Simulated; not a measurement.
Records of electronic-structure calculations.

```
! title: YBe2P2: relaxing a made-up structure
! method: DFT, PBE, plane-wave PAW, files of the set soft_1, scalar-relativistic, no spin, cell and ions relaxed at zero pressure; PAW set soft_1 (and 1 further level or step)
! program: unnamed code
! settings of one run: cutoff 420 eV, 10×10×10 k-mesh, Fermi-Dirac occupations, smearing width 0.05 eV, PAW set soft 1
! cost: 2 runs, 19 s in all on 4 threads of Intel Xeon Gold 6455B (Sapphire Rapids), shared host (the runs of this entry)
! notes: Bands cross the Fermi level, so it is a metal or semimetal at this level. The electron count is odd, which forces that without spin polarisation or a larger cell.
! space group, relaxed: I4/mmm
! conventional cell: a = 3.531, b = 3.531, c = 11.890 Å; α = 90.0°, β = 90.0°, γ = 90.0°
! volume per atom: 14.82 Å³ (guess 13.20)
CELL_PARAMETERS angstrom
-1.76535 1.76535 5.94521
1.76535 -1.76535 5.94521
1.76535 1.76535 -5.94521
ATOMIC_POSITIONS crystal
Y 0.00000 0.00000 0.00000
P 0.63701 0.63701 0.00000
P 0.36299 0.36299 0.00000
Be 0.25000 0.75000 0.50000
Be 0.75000 0.25000 0.50000
```

[Logs are printed without paths, hosts, clocks, repeated set-up lines and the standing remarks that a program may print on its own settings, such as how far it seeks lower states.]

[Hosts, paths, dates, database ids (printed as entryN), source tags and the programs' standing remarks are cut or masked in the printed files.]
